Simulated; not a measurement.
# LiAlF4 (built on the sites of a database entry of RbAlF4): following an unstable mode, part 2 of 3

Wanted: the energy along a soft mode of LiAlF4 (built on the sites of a database entry of RbAlF4) and the structure at the end.

DFT PBEsol, scalar-relativistic, plane waves, PAW.

So far. Step 4 (The mode frozen in, largest atomic shift 0.6 Å): The run ends at a pressure of 0.31 GPa, with forces up to 0.80 eV/Å. Step 5 (Energy along the mode, all amplitudes (two of the runs …): The lowest of the steps tried is the last one, at 0.6 Å, 48.2 meV/atom below the parent; the bottom of the well need not coincide with a step.

The structure was built from a prototype and need not be the compound's stable phase.

## (6) Relaxation from the frozen mode

Starting from the lowest point found, all atoms and the cell are let go, so that strain and other modes of the same symmetry can join in.

Contents of input.yaml:

```yaml
crystal:
  lattice:
    - [3.5663032145, 0.0, 0.0]
    - [0.0, 3.5663032145, 0.0]
    - [0.0, 0.0, 6.060049296]
  atoms:
    - { symbol: Li, position: [0.3644961438, 0.4002809538, 0.5] }
    - { symbol: Al, position: [0.0044749141, 0.0032931473, 0.0] }
    - { symbol: F, position: [0.5059807299, 0.0017028228, 0.0] }
    - { symbol: F, position: [0.0023138916, 0.5044012968, 0.0] }
    - { symbol: F, position: [0.0174244153, 0.0128228533, 0.2953455764] }
    - { symbol: F, position: [0.0174244153, 0.0128228533, 0.7046544236] }
kpoints:
  mp_grid: { grid: [6, 6, 4] }
hamiltonian:
  xc: pbesol
scf:
  occupations: { method: fixed }
output:
  forces: true
  stress: true
  eigenvalues: true
relax:
  adjacent_minimum: "off"
  f_tol: 0.002
  max_steps: 120
  cell: { stress_tol: 0.03 }
```

The run is started by

```console
> dft run input.yaml --threads 8 --pin off --max-ram 14336MiB --backend cpu --events-out ev --progress --plain --runs-dir out
```

Numbers of over 12 decimals in the logs are rounded to 6 here.

The program printed:

```text
[...]
Crystal: 6 atoms, lattice volume = 77.075 Å³
Basis set: ecut = 420 eV, 1513 PW (Γ), exchange–correlation on 48×48×90 points (8 copies of the dense FFT grid, shifted against one another)
Bands: 23, of which v1, the nominal top of the filled ones, is band 17 counted from 1 (16 counted from 0)
Symmetry: 2 space group operations
[...]
k-points: 60 of 144 (time reversal used)
[...]
SCF iter   1: F=—  HF=-3937.154008 eV  |F-HF|=—  |Δ(HF+E_count)|=         —  Δρ=1.15e-2  dr2=5.88e-2  ethr=1.77e-3  ⟨swp⟩=4.9  Hψ=5982  notcnv=0  defer=230
[...]
SCF iter   6: F=-3937.134941 eV  HF=-3937.134941 eV  |F-HF|=5.89e-8  |Δ(HF+E_count)|=   1.49e-6  Δρ=1.10e-5  dr2=3.03e-8  ethr=2.94e-10  ⟨swp⟩=11.1  Hψ=7749  notcnv=0
SCF 1 converged in 6 iterations: F = -3937.134941 eV  dr2 = 3.03e-8
[...]
relax step   1: F+E_penalty+E_count = -3937.13494128 eV  Δ(F+E_penalty+E_count) = +0.000e0 eV  max|allowed force component| = 6.218e-1 eV/Å  Δτ_max = 0.0000 Å  P = +0.308 GPa  Ω = 77.075 Å³  (6 SCF iters, dr2 threshold 1.00e-7 eV, accepted)
Crystal: 6 atoms, lattice volume = 78.424 Å³
Basis set: ecut = 420 eV, 1525 PW (Γ), exchange–correlation on 48×48×90 points (8 copies of the dense FFT grid, shifted against one another)
[...]
iter 1 solved again at ethr=1.63e-4 eV; its pass at ethr=3.10e-3 eV (dr2=5.53e-2 eV) is discarded
[...]
SCF iter   6: F=-3937.298229 eV  HF=-3937.298229 eV  |F-HF|=4.61e-8  |Δ(HF+E_count)|=   1.20e-6  Δρ=3.00e-5  dr2=3.84e-7  ethr=1.76e-9  ⟨swp⟩=10.6  Hψ=7984  notcnv=0
SCF 2 converged in 6 iterations: F = -3937.298229 eV  dr2 = 3.84e-7
relax step   2: F+E_penalty+E_count = -3937.29822927 eV  Δ(F+E_penalty+E_count) = -1.633e-1 eV  max|allowed force component| = 6.710e-1 eV/Å  Δτ_max = 0.1945 Å  P = -0.214 GPa  Ω = 78.424 Å³  energy of the carried Pulay correction = -5.622e-3 eV  (6 SCF iters, dr2 threshold 6.00e-7 eV, accepted)
Crystal: 6 atoms, lattice volume = 79.055 Å³
Basis set: ecut = 420 eV, 1521 PW (Γ), exchange–correlation on 48×48×90 points (8 copies of the dense FFT grid, shifted against one another)
[...]
SCF iter   6: F=-3937.470660 eV  HF=-3937.470660 eV  |F-HF|=5.70e-8  |Δ(HF+E_count)|=   2.32e-6  Δρ=1.02e-5  dr2=4.10e-8  ethr=1.76e-9  ⟨swp⟩=10.5  Hψ=7943  notcnv=0
SCF 3 converged in 6 iterations: F = -3937.470660 eV  dr2 = 4.10e-8
[...]
relax step   3: F+E_penalty+E_count = -3937.47065974 eV  Δ(F+E_penalty+E_count) = -1.724e-1 eV  max|allowed force component| = 5.659e-1 eV/Å  Δτ_max = 0.1912 Å  P = -0.114 GPa  Ω = 79.055 Å³  energy of the carried Pulay correction = -8.221e-3 eV  (6 SCF iters, dr2 threshold 6.00e-7 eV, accepted)
[... from here on, the SCF cycles and remarks between the steps are left out ...]
relax step   4: F+E_penalty+E_count = -3937.59526604 eV  Δ(F+E_penalty+E_count) = -1.246e-1 eV  max|allowed force component| = 2.025e-1 eV/Å  Δτ_max = 0.1950 Å  P = +0.875 GPa  Ω = 79.161 Å³  energy of the carried Pulay correction = -8.655e-3 eV  (6 SCF iters, dr2 threshold 6.00e-7 eV, accepted)
relax step   5: F+E_penalty+E_count = -3937.63666051 eV  Δ(F+E_penalty+E_count) = -4.139e-2 eV  max|allowed force component| = 1.280e-1 eV/Å  Δτ_max = 0.1916 Å  P = +0.209 GPa  Ω = 80.628 Å³  energy of the carried Pulay correction = -1.460e-2 eV  (6 SCF iters, dr2 threshold 6.00e-7 eV, accepted)
relax step   6: F+E_penalty+E_count = -3937.67633464 eV  Δ(F+E_penalty+E_count) = -3.967e-2 eV  max|allowed force component| = 9.570e-2 eV/Å  Δτ_max = 0.2000 Å  P = +0.003 GPa  Ω = 80.494 Å³  energy of the carried Pulay correction = -1.406e-2 eV  (6 SCF iters, dr2 threshold 6.00e-7 eV, accepted)
relax step   7: F+E_penalty+E_count = -3937.70486747 eV  Δ(F+E_penalty+E_count) = -2.853e-2 eV  max|allowed force component| = 3.471e-2 eV/Å  Δτ_max = 0.1960 Å  P = -0.149 GPa  Ω = 79.391 Å³  energy of the carried Pulay correction = -9.593e-3 eV  (6 SCF iters, dr2 threshold 5.76e-7 eV, accepted)
relax step   8: F+E_penalty+E_count = -3937.70647124 eV  Δ(F+E_penalty+E_count) = -1.604e-3 eV  max|allowed force component| = 1.870e-2 eV/Å  Δτ_max = 0.0260 Å  P = +0.053 GPa  Ω = 79.120 Å³  energy of the carried Pulay correction = -8.485e-3 eV  (5 SCF iters, dr2 threshold 2.01e-7 eV, accepted)
relax step   9: F+E_penalty+E_count = -3937.70644352 eV  Δ(F+E_penalty+E_count) = +2.772e-5 eV  max|allowed force component| = 4.740e-4 eV/Å  Δτ_max = 0.0020 Å  P = +0.001 GPa  Ω = 79.135 Å³  energy of the carried Pulay correction = -8.550e-3 eV  (4 SCF iters, dr2 threshold 3.60e-8 eV, accepted)
relax step  10: F+E_penalty+E_count = -3937.71841773 eV  Δ(F+E_penalty+E_count) = -1.197e-2 eV  max|allowed force component| = 5.504e-4 eV/Å  Δτ_max = 0.0000 Å  P = +0.301 GPa  Ω = 79.135 Å³  stress off target by 5.39e-1 GPa  SCF on the basis re-selected at this cell (its energy is not comparable with the rows above)  (7 SCF iters)
relax step  11: F+E_penalty+E_count = -3937.71726797 eV  Δ(F+E_penalty+E_count) = +1.150e-3 eV  max|allowed force component| = 2.355e-3 eV/Å  Δτ_max = 0.0066 Å  P = +0.022 GPa  Ω = 79.531 Å³  energy of the carried Pulay correction = -1.670e-3 eV  (4 SCF iters, dr2 threshold 6.00e-7 eV, accepted)
relax step  12: F+E_penalty+E_count = -3937.71711331 eV  Δ(F+E_penalty+E_count) = +1.547e-4 eV  max|allowed force component| = 4.630e-4 eV/Å  Δτ_max = 0.0021 Å  P = +0.002 GPa  Ω = 79.568 Å³  energy of the carried Pulay correction = -1.831e-3 eV  (5 SCF iters, dr2 threshold 2.95e-9 eV, accepted)
relax step  13: F+E_penalty+E_count = -3937.71920192 eV  Δ(F+E_penalty+E_count) = -2.089e-3 eV  max|allowed force component| = 4.468e-4 eV/Å  Δτ_max = 0.0000 Å  P = +0.022 GPa  Ω = 79.568 Å³  stress off target by 3.32e-2 GPa  SCF on the basis re-selected at this cell (its energy is not comparable with the rows above)  (7 SCF iters)
relax step  14: F+E_penalty+E_count = -3937.71904625 eV  Δ(F+E_penalty+E_count) = +1.557e-4 eV  max|allowed force component| = 1.498e-4 eV/Å  Δτ_max = 0.0015 Å  P = +0.002 GPa  Ω = 79.607 Å³  energy of the carried Pulay correction = -1.593e-4 eV  (5 SCF iters, dr2 threshold 2.76e-9 eV, accepted)
[...]
SCF iter   6: F=-3937.719181 eV  HF=-3937.719181 eV  |F-HF|=2.73e-12  |Δ(HF+E_count)|=  1.41e-11  Δρ=4.55e-8  dr2=5.95e-13  ethr=1.00e-12  ⟨swp⟩=11.9  Hψ=8341  notcnv=0
SCF 15 converged in 6 iterations: F = -3937.719181 eV  dr2 = 5.95e-13
relax step  15: F+E_penalty+E_count = -3937.71918142 eV  Δ(F+E_penalty+E_count) = -1.352e-4 eV  max|allowed force component| = 1.439e-4 eV/Å  Δτ_max = 0.0000 Å  P = +0.003 GPa  Ω = 79.607 Å³  stress off target by 5.23e-3 GPa  SCF on the basis re-selected at this cell (its energy is not comparable with the rows above)  (6 SCF iters)
[...]
SCF converged after 6 iterations
Free energy (F): -3937.719181 eV
[...]
Internal energy: -3937.719181 eV  (E = F + TS)
E sigma→0 (E₀):  -3937.719181 eV
Fermi energy:    -0.749310 eV
[...]
--- Forces (eV/Å), atoms counted from 1 ---
  atom   1  Li    -0.00001748     0.00008395    -0.00000000
  atom   2  Al    -0.00001609    -0.00011968     0.00000000
  atom   3  F      0.00001213     0.00007587     0.00000000
  atom   4  F     -0.00003143    -0.00000545    -0.00000000
  atom   5  F      0.00000892     0.00005519    -0.00013308
  atom   6  F      0.00000892     0.00005519     0.00013308
  max |Σ_I F_I| component: 1.45e-4 eV/Å
--- Stress (GPa, compression-positive) ---
        0.005226       0.000011       0.000000
        0.000011       0.000768       0.000000
        0.000000       0.000000       0.002926
  P = ⅓ Tr σ = 0.0030 GPa (0.030 kbar)
--- Band table (eV; the first three rows and the last of 60) ---
  k-point 0: bands = [... 13 lower, -1.6644, -1.5651, -1.4788, -1.4055, 5.6803, 9.5951, 9.7921, 13.0916, ... 2 higher]
  k-point 1: bands = [... 13 lower, -1.7332, -1.6680, -1.5441, -1.3036, 6.0040, 8.3539, 10.7861, 13.3970, ... 2 higher]
  k-point 2: bands = [... 13 lower, -1.8308, -1.6722, -1.5256, -1.2163, 6.5885, 7.4207, 11.2331, 13.3862, ... 2 higher]
  k-point 59: bands = [... 13 lower, -1.7266, -1.2935, -0.9908, -0.9611, 8.1650, 11.4167, 11.9941, 12.1803, ... 2 higher]
--- Relaxed structure (12 steps of the walk, 12 accepted, 3 SCFs on fresh bases) ---
  F+E_penalty+E_count = -3937.71918142 eV   max|allowed force component| = 1.439e-4 eV/Å   (the final SCF, on the basis selected at the relaxed cell)
  cell:  # Å, volume = 79.6073 Å³
    - [3.667580, -2.2075787415529366e-7, 0.0]
    - [-2.2075787415529366e-7, 3.549556, 0.0]
    - [0.0, 0.0, 6.115037]
  atoms:
    - { symbol: Li, position: [0.068691, 0.392265, 0.5] }
    - { symbol: Al, position: [0.068684, 0.00787625, 0.0] }
    - { symbol: F, position: [0.568684, 0.00861828, 0.0] }
    - { symbol: F, position: [0.068687, 0.508442, 0.0] }
    - { symbol: F, position: [0.068684, 0.00906124, 0.293026] }
    - { symbol: F, position: [0.068684, 0.00906124, 0.706974] }
```

It took 26 s on 8 threads of Arm Neoverse V1, shared host; peak memory 0.55 GiB.

Relaxation path:

| step | energy less that of the first step (eV) | largest force component (eV/Å) | pressure (GPa) | volume (Å³) |
| --- | --- | --- | --- | --- |
| 1 | 0.0000 | 0.6218 | 0.31 | 77.07 |
| 2 | -0.1633 | 0.6710 | -0.21 | 78.42 |
| 3 | -0.3357 | 0.5659 | -0.11 | 79.06 |
| 4 | -0.4603 | 0.2025 | 0.87 | 79.16 |
| 5 | -0.5017 | 0.1280 | 0.21 | 80.63 |
| 6 | -0.5414 | 0.0957 | 0.00 | 80.49 |
| 7 | -0.5699 | 0.0347 | -0.15 | 79.39 |
| 8 | -0.5715 | 0.0187 | 0.05 | 79.12 |
| 9 | -0.5715 | 0.0005 | 0.00 | 79.14 |
| 10* | -0.5835 | 0.0006 | 0.30 | 79.14 |
| 11 | -0.5823 | 0.0024 | 0.02 | 79.53 |
| 12 | -0.5822 | 0.0005 | 0.00 | 79.57 |
| 13* | -0.5843 | 0.0004 | 0.02 | 79.57 |
| 14 | -0.5841 | 0.0001 | 0.00 | 79.61 |
| 15* | -0.5842 | 0.0001 | 0.00 | 79.61 |

Relaxation steps marked * repeat the geometry before them on a plane-wave basis chosen anew for their cell, so energy and pressure can jump there.

Forces are held to the 2 operations that the run works with; a distortion that breaks them can't arise in this run.

```
     cell as run  before  after  change
           a (Å)   3.566  3.668  +2.8 %
           b (Å)   3.566  3.550  -0.5 %
           c (Å)   6.060  6.115  +0.9 %
volume (Å³/atom)   12.85  13.27  +3.3 %
```

The atoms that moved most (Å, as changes of fractional coordinates times the final cell):

```
atom      dx      dy      dz  length
 Li1  -1.085  -0.028   0.000   1.085
  F4   0.243   0.014   0.000   0.244
 Al2   0.235   0.016   0.000   0.236
  F3   0.230   0.025   0.000   0.231
  F5   0.188  -0.013  -0.014   0.189
  F6   0.188  -0.013   0.014   0.189
```

The relaxed structure:

```xyz
6
Lattice="3.6676 0.0000 0.0000 0.0000 3.5496 0.0000 0.0000 0.0000 6.1150" Properties=species:S:1:pos:R:3 pbc="T T T"
Li    0.2519    1.3924    3.0575
Al    0.2519    0.0280    0.0000
F     2.0857    0.0306    0.0000
F     0.2519    1.8047    0.0000
F     0.2519    0.0322    1.7919
F     0.2519    0.0322    4.3232
```

This step gave:

* pressure: 0.002973 GPa
* gap on the k-mesh: 6.430 eV
* volume per atom: 13.27 Å³

The distorted start has space group Pm; the relaxation ends in Pmm2.

## (7) The new phase in its own primitive cell

The relaxed structure is symmetrised, reduced to its primitive cell and relaxed tightly, as its phonons need.

Contents of input.yaml:

```yaml
crystal:
  lattice:
    - [3.6675800608, 0.0, 0.0]
    - [0.0, 6.1150366547, 0.0]
    - [0.0, 0.0, 3.5495557507]
  atoms:
    - { symbol: Li, position: [0.5, 0.5, 0.6077349033] }
    - { symbol: Al, position: [0.5, 0.0, 0.99212375] }
    - { symbol: F, position: [0.0, 0.0, 0.9913817188] }
    - { symbol: F, position: [0.5, 0.0, 0.4915581867] }
    - { symbol: F, position: [0.5, 0.7069743017, 0.990938757] }
    - { symbol: F, position: [0.5, 0.2930256983, 0.990938757] }
kpoints:
  mp_grid: { grid: [6, 4, 6] }
hamiltonian:
  xc: pbesol
scf:
  occupations: { method: fixed }
output:
  forces: true
  stress: true
  eigenvalues: true
relax:
  adjacent_minimum: "off"
  f_tol: 0.001
  max_steps: 60
  cell: { stress_tol: 0.01 }
```

The program printed:

```text
[...]
Crystal: 6 atoms, lattice volume = 79.607 Å³
Basis set: ecut = 420 eV, 1551 PW (Γ), exchange–correlation on 50×90×48 points (8 copies of the dense FFT grid, shifted against one another)
Bands: 23, of which v1, the nominal top of the filled ones, is band 17 counted from 1 (16 counted from 0)
Symmetry: 4 space group operations
[...]
k-points: 48 of 144 (time reversal used)
[...]
cell:  # Å, volume = 79.6073 Å³
    - [3.6675800608, 0.0, 0.0]
    - [0.0, 6.1150366547, 0.0]
    - [0.0, 0.0, 3.5495557507]
  atoms:
    - { symbol: Li, position: [0.500000, 0.5, 0.607735] }
    - { symbol: Al, position: [0.500000, 0.0, 0.992124] }
    - { symbol: F, position: [0.0, 0.0, 0.991382] }
    - { symbol: F, position: [0.500000, 0.0, 0.491558] }
    - { symbol: F, position: [0.500000, 0.706974, 0.990939] }
    - { symbol: F, position: [0.500000, 0.2930256983, 0.990939] }
[key lines of the parts left out:]
SCF converged after 8 iterations
Free energy (F): -3937.719183 eV
Fermi energy:    -0.749308 eV
P = ⅓ Tr σ = 0.0029 GPa (0.029 kbar)
```

Elapsed: 3.6 s, on 8 threads; peak memory 0.52 GiB.

Little changed from the start: no atom moved by 0.005 Å and no cell edge by 0.1 %.

Numbers from this step:

* pressure: 0.002932 GPa
* direct gap on mesh: 7.086 eV

The largest force component left is 0.13 meV/Å and the pressure is 0.003 GPa, within the tolerances set. The cell now holds 13.27 Å³/atom.

(Part 2 of 3 ends here.)

[Logs are printed without paths, hosts, clocks, repeated set-up lines and the standing remarks that a program may print on its own settings, such as how far it seeks lower states.]

[Hosts, paths, dates, database ids (printed as entryN), source tags and the programs' standing remarks are cut or masked in the printed files.]
